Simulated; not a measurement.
# Lattice dynamics of BiSb (model cell, started as wurtzite), part 2 of 3

Wanted: phonon frequencies of BiSb (model cell, started as wurtzite) and what follows from them.

DFT PBEsol, scalar-relativistic, plane waves, PAW.

So far: Starting point; Bringing the structure to rest, k-mesh 9×9×4, smearing width 0.01 eV.

The structure was built from a prototype and need not be the compound's stable phase.

### Step 2. Bringing the structure to rest, k-mesh 9×9×4, smearing width 0.01 eV (continued)

ELF in the ac plane at fractional y = 0.333, with atoms of Bi and Sb within 0.2 Å of it. It is the smooth field of the valence electrons, not physical close to the nuclei.

Values, 18 rows by 15 columns, each cell a mean:
```
0.34 0.33 0.36 0.35 0.32 0.40 0.53 0.42 0.23 0.03 0.01 0.10 0.33 0.48 0.50
0.33 0.31 0.34 0.33 0.31 0.40 0.51 0.40 0.19 0.01 0.00 0.06 0.30 0.46 0.49
0.27 0.25 0.27 0.26 0.24 0.34 0.48 0.41 0.28 0.10 0.06 0.18 0.35 0.46 0.43
0.18 0.14 0.15 0.15 0.15 0.23 0.40 0.45 0.39 0.32 0.30 0.35 0.42 0.46 0.33
0.09 0.07 0.06 0.06 0.07 0.13 0.28 0.44 0.51 0.50 0.50 0.51 0.49 0.38 0.20
0.06 0.05 0.05 0.05 0.05 0.09 0.20 0.35 0.48 0.54 0.55 0.52 0.43 0.28 0.14
0.11 0.11 0.12 0.12 0.10 0.13 0.23 0.34 0.39 0.40 0.40 0.40 0.38 0.30 0.17
0.21 0.25 0.29 0.28 0.22 0.22 0.31 0.38 0.41 0.37 0.34 0.40 0.40 0.36 0.26
0.31 0.38 0.44 0.43 0.35 0.31 0.37 0.42 0.37 0.16 0.14 0.25 0.42 0.40 0.34
0.37 0.45 0.51 0.49 0.41 0.36 0.40 0.43 0.31 0.11 0.23 0.17 0.40 0.42 0.38
0.37 0.46 0.51 0.49 0.42 0.36 0.40 0.43 0.39 0.19 0.14 0.28 0.43 0.42 0.38
0.32 0.40 0.45 0.43 0.36 0.30 0.36 0.42 0.46 0.44 0.42 0.46 0.44 0.40 0.32
0.21 0.28 0.33 0.32 0.25 0.19 0.23 0.35 0.43 0.46 0.47 0.45 0.40 0.29 0.19
0.11 0.17 0.21 0.20 0.15 0.10 0.10 0.17 0.25 0.31 0.33 0.29 0.21 0.13 0.09
0.08 0.12 0.15 0.14 0.10 0.07 0.08 0.13 0.19 0.24 0.26 0.22 0.16 0.10 0.07
0.12 0.14 0.17 0.16 0.13 0.12 0.18 0.31 0.42 0.47 0.47 0.45 0.38 0.25 0.14
0.20 0.22 0.25 0.24 0.20 0.22 0.37 0.51 0.50 0.45 0.44 0.47 0.52 0.47 0.29
0.29 0.29 0.32 0.31 0.28 0.34 0.51 0.49 0.38 0.26 0.22 0.32 0.43 0.53 0.43
```
Columns run along a (5.3 Å), rows up along c (6.6 Å). Atoms in or near the plane, at fractional coordinates: Bi at (0.67, 0.46), Sb at (0.67, 0.91).

In this step the volume went from 45.12 to 39.84 Å³/atom.

### Step 3. Bringing the structure to rest, k-mesh 9×9×6, smearing width 0.1 eV

The relaxation is repeated from its end, on the mesh and smearing that suit the cell and gap now reached.

input.yaml reads:

```yaml
crystal:
  lattice:
    - [5.290200689, 0.0, 0.0]
    - [-2.6451003445, 4.5814481878, 0.0]
    - [0.0, 0.0, 6.5754952115]
  atoms:
    - { symbol: Bi, position: [0.3333333333, 0.6666666667, -0.0386395459] }
    - { symbol: Bi, position: [0.6666666667, 0.3333333333, 0.4613604541] }
    - { symbol: Sb, position: [0.3333333333, 0.6666666667, 0.4136395459] }
    - { symbol: Sb, position: [0.6666666667, 0.3333333333, 0.9136395459] }
kpoints:
  mp_grid: { grid: [9, 9, 6] }
hamiltonian:
  xc: pbesol
scf:
  occupations: { method: gaussian, width: 0.1 }
output:
  forces: true
  stress: true
  eigenvalues: true
  write_density: true
  write_potential: true
  elf: true
  volumetric_format: npy
relax:
  adjacent_minimum: "off"
  f_tol: 0.005
  max_steps: 80
  cell: { stress_tol: 0.05 }
```

The run is started by

```console
> dft run input.yaml --threads 4 --pin off --max-ram 7168MiB --backend cpu --events-out ev --progress --plain --runs-dir out
```

Numbers of over 12 decimals in the logs are rounded to 6 here.

What it wrote:

```text
[...]
Crystal: 4 atoms, lattice volume = 159.369 Å³
Basis set: ecut = 420 eV, 3087 PW (Γ), exchange–correlation on 72×72×90 points (8 copies of the dense FFT grid, shifted against one another)
Bands: 36, of which v1, the nominal top of the filled ones, is band 30 counted from 1 (29 counted from 0)
Symmetry: 12 space group operations
[...]
k-points: 48 of 486 (time reversal used)
[...]
--- Relaxed structure (3 steps of the walk, 3 accepted, 1 SCFs on fresh bases) ---
[...]
cell:  # Å, volume = 159.8856 Å³
    - [5.296348, 0.0, 0]
    - [-2.648174, 4.586772, 0]
    - [0, 0, 6.581514]
  atoms:
    - { symbol: Bi, position: [0.333333, 0.666667, -0.037662] }
    - { symbol: Bi, position: [0.666667, 0.333333, 0.462338] }
    - { symbol: Sb, position: [0.333333, 0.666667, 0.412662] }
    - { symbol: Sb, position: [0.666667, 0.333333, 0.912662] }
[key lines of the parts left out:]
SCF converged after 5 iterations
Free energy (F): -37299.529791 eV
Fermi energy:    7.491032 eV
P = ⅓ Tr σ = 0.0066 GPa (0.066 kbar)
```

Elapsed: 24 s, on 4 threads of Arm Neoverse V2, shared host; peak memory 0.59 GiB.

Relaxation path:

```csv
step,energy less that of the first step (eV),largest force component (eV/Å),pressure (GPa),volume (Å³)
1,0.0000,0.0390,0.06,159.37
2,-0.0004,0.0070,0.00,159.86
3,-0.0006,0.0029,0.01,159.89
4*,-0.0007,0.0029,0.01,159.89
```

Relaxation steps marked * repeat the geometry before them on a plane-wave basis chosen anew for their cell, so energy and pressure can jump there.

Forces are held to the 12 operations that the run works with; a distortion that breaks them can't arise in this run.

```csv
"conventional cell, symmetrised",before,after,change
a (Å),5.290,5.296,+0.1 %
b (Å),5.290,5.296,+0.1 %
c (Å),6.575,6.582,+0.1 %
volume (Å³/atom),39.84,39.97,+0.3 %
```

This step gave:

```yaml
pressure: 0.006600 GPa
volume_per_atom: 39.97 Å³
```

In this step the volume went from 39.84 to 39.97 Å³/atom.

### Step 4. Relaxing to small forces for the phonons

Phonons need a cell at rest on their own settings, so the relaxation is repeated with tight tolerances on forces and stress, using the mesh and the filling of the phonon run that follows.

input.yaml reads:

```yaml
crystal:
  lattice:
    - [5.2963481023, 0.0, 0.0]
    - [-2.6481740512, 4.5867720039, 0.0]
    - [0.0, 0.0, 6.5815135816]
  atoms:
    - { symbol: Bi, position: [0.3333333333, 0.6666666667, -0.0376618309] }
    - { symbol: Bi, position: [0.6666666667, 0.3333333333, 0.4623381691] }
    - { symbol: Sb, position: [0.3333333333, 0.6666666667, 0.4126618309] }
    - { symbol: Sb, position: [0.6666666667, 0.3333333333, 0.9126618309] }
kpoints:
  mp_grid: { grid: [9, 9, 6] }
hamiltonian:
  xc: pbesol
scf:
  occupations: { method: methfessel_paxton, width: 0.2 }
output:
  forces: true
  stress: true
  eigenvalues: true
relax:
  adjacent_minimum: "off"
  f_tol: 0.001
  max_steps: 60
  cell: { stress_tol: 0.01 }
```

What it wrote:

```text
[...]
Crystal: 4 atoms, lattice volume = 159.886 Å³
Basis set: ecut = 420 eV, 3087 PW (Γ), exchange–correlation on 72×72×90 points (8 copies of the dense FFT grid, shifted against one another)
Bands: 36, of which v1, the nominal top of the filled ones, is band 30 counted from 1 (29 counted from 0)
Symmetry: 12 space group operations
[...]
k-points: 48 of 486 (time reversal used)
[...]
cell:  # Å, volume = 160.0614 Å³
    - [5.296702, 2.886926188347149e-11, 1.0848443162104772e-19]
    - [-2.648351, 4.587079, 0]
    - [1.3480831439200402e-19, 0, 6.587867]
  atoms:
    - { symbol: Bi, position: [0.333333, 0.666667, -0.037148] }
    - { symbol: Bi, position: [0.666667, 0.333333, 0.462852] }
    - { symbol: Sb, position: [0.333333, 0.666667, 0.412148] }
    - { symbol: Sb, position: [0.666667, 0.333333, 0.912148] }
[key lines of the parts left out:]
SCF converged after 6 iterations
Free energy (F): -37299.525619 eV
Fermi energy:    7.492346 eV
P = ⅓ Tr σ = 0.0002 GPa (0.002 kbar)
```

Run time: 27 s. Hardware: 4 threads; peak memory 0.59 GiB; 1.8 min of CPU time.

Little changed from the start: no atom moved by 0.005 Å and no cell edge by 0.1 %.

Numbers from this step:

```
pressure        : 1.72e-4 GPa
volume per atom : 40.02 Å³
```

The largest force component left is 0.29 meV/Å and the pressure is 0.000 GPa, within the tolerances set. The cell now holds 40.02 Å³/atom.

### Step 5. Linear response at the zone centre

The zone centre comes first: it holds the modes that light can see, as far as symmetry allows. No field response is asked, since the mesh shows no gap.

input.yaml, the sections that differ from step 4:

```yaml
crystal:
  lattice:
    - [5.2967024953, 0.0, 0.0]
    - [-2.6483512477, 4.5870789172, 0.0]
    - [0.0, 0.0, 6.5878671839]
  atoms:
    - { symbol: Bi, position: [0.3333333333, 0.6666666667, -0.0371482955] }
    - { symbol: Bi, position: [0.6666666667, 0.3333333333, 0.4628517045] }
    - { symbol: Sb, position: [0.3333333333, 0.6666666667, 0.4121482955] }
    - { symbol: Sb, position: [0.6666666667, 0.3333333333, 0.9121482955] }
output:
  eigenvalues: true
phonons:
  method: dfpt
# kpoints, hamiltonian, scf: as in step 4
# relax: removed
```

What it wrote:

```text
[...]
Crystal: 4 atoms, lattice volume = 160.061 Å³
Basis set: ecut = 420 eV, 3089 PW (Γ), exchange–correlation on 72×72×96 points (8 copies of the dense FFT grid, shifted against one another)
Bands: 36, of which v1, the nominal top of the filled ones, is band 30 counted from 1 (29 counted from 0)
Symmetry: 12 space group operations
k-points: 140 of 486 (irreducible under 2 space group operations, time reversal used)
[...]
SCF iter   1: F=—  HF=-37299.528332 eV  |F-HF|=—  |Δ(HF+E_count)|=         —  Δρ=2.17e-3  dr2=5.32e-3  ethr=1.77e-3  ⟨swp⟩=6.4  Hψ=20798  notcnv=0
[...]
SCF iter   9: F=-37299.525619 eV  HF=-37299.525619 eV  |F-HF|=5.09e-11  |Δ(HF+E_count)|=  2.55e-10  S|Δr|=    0.00e0  Δρ=6.23e-8  dr2=6.20e-12  ethr=1.00e-12  ⟨swp⟩=8.0  Hψ=30348  notcnv=0
SCF 1 converged in 9 iterations: F = -37299.525619 eV  dr2 = 6.20e-12
[...]
DFPT response loops at Γ: preconditioner auto → Kerker (q_TF=auto, 2.317 Å⁻¹) (partly filled bands, converged f_vac=0.136); β = 1.00, the filter's whole step (`scf.mixing.beta` (0.50) is not read by the response loops under this deck's `scf.mixing.preconditioner`; to damp them name `kerker` or `kerker_dos`, under which they read `scf.mixing.beta`, and type it under 1.00, their step now; both keys bind the ground state too); Broyden in place of MSR1
SCF converged after 9 iterations
[...]
Free energy (F): -37299.525619 eV
[...]
Internal energy: -37299.528521 eV  (E = F + TS)
E sigma→0 (E₀):  -37299.526345 eV
Entropy (-TS):   0.002902 eV (0.726 meV/atom)
Fermi energy:    7.492346 eV
[...]
--- Band table (eV; the first three rows and the last of 140) ---
  k-point 0: bands = [... 26 lower, 3.9793, 5.6616, 5.6714, 5.6714, 7.4272, 7.4272, 9.5091, 9.5091, ... 2 higher]
  k-point 1: bands = [... 26 lower, 4.0618, 5.5004, 5.5004, 6.0543, 7.5443, 7.5443, 9.1573, 9.2905, ... 2 higher]
  k-point 2: bands = [... 26 lower, 4.3012, 5.1061, 5.1061, 6.5310, 7.8494, 7.8494, 8.1132, 8.8057, ... 2 higher]
  k-point 139: bands = [... 26 lower, 5.5003, 5.5003, 6.5292, 6.5292, 7.7586, 7.7586, 8.6179, 8.6179, ... 2 higher]
--- Phonons (Γ-DFPT): 4 representative perturbations + reference, on 140 of 486 k-points (Σ response iterations 12) ---
  k mesh reduced under 2 symmetry operations, with k and −k counted as one. Each operation leaves every solved perturbation unchanged. A smaller set is not used because it would not reduce the number of displacements times k-points to solve
  ASR residual: 5.434e-5 → 0.000e0 eV/Å²; symmetrization residual: 5.645e-5 eV/Å²
  ASR residual per site (eV/Å²): 5.43e-5 5.43e-5 1.61e-5 1.61e-5
  Γ frequencies (cm⁻¹): -7.90 -7.90 0.00 0.00 0.00 58.22 89.19 89.19 112.32 123.87 123.87 132.86
  non-analytic LO–TO correction: not included (Born effective charges unavailable; polar crystals: no LO–TO splitting at Γ)
```

The job ended after 95 s (4 threads; peak memory 2.8 GiB; 6.1 min of CPU time).

The column dr2 measures how far the density is from self-consistency, as an energy; F and HF (Harris–Foulkes) agree once it is small.

This step gave:

- sum-rule residual before enforcement: 5.43e-5 eV/Å²
- point group: 6mm
- highest optical mode at the zone centre (no LO-TO term): 132.9 cm⁻¹
- lowest optical zone-centre mode: -7.9 cm⁻¹

Patterns of degenerate modes are one choice out of their space. The modes at Γ (shares of kinetic energy by element, %) (negative means imaginary):

```csv
mode,frequency (cm⁻¹),symmetry,Bi %,Sb %
1,-7.9,E2,62,38
2,-7.9,E2,62,38
3,0.0,acoustic,63,37
4,0.0,acoustic,63,37
5,0.0,acoustic,63,37
6,58.2,B1,67,33
7,89.2,E2,38,62
8,89.2,E2,38,62
9,112.3,A1,37,63
10,123.9,E1,37,63
11,123.9,E1,37,63
12,132.9,B1,33,67
```

Displacements in mode 6 (58.2 cm⁻¹), the largest set to 1:
```
Bi1  0.00  0.00  1.00
Bi2  0.00  0.00 -1.00
Sb3  0.00  0.00  0.92
Sb4  0.00  0.00 -0.92
```

Displacements in mode 11 (123.9 cm⁻¹), the largest set to 1:
```
Bi1  0.12 -0.58  0.00
Bi2  0.12 -0.58  0.00
Sb3 -0.20  1.00  0.00
Sb4 -0.20  1.00  0.00
```

Before it was imposed, the acoustic sum rule was missed by 5.4e-5 eV/Å². Small misses are needed for a sound result but don't prove that mesh and cutoff are converged. The lowest optical mode is slightly imaginary, 7.9i cm⁻¹, too near zero to call.

(Continued in part 3 of 3.)

[Logs are printed without paths, hosts, clocks, repeated set-up lines and the standing remarks that a program may print on its own settings, such as how far it seeks lower states.]

[Hosts, paths, dates, database ids (printed as entryN), source tags and the programs' standing remarks are cut or masked in the printed files.]
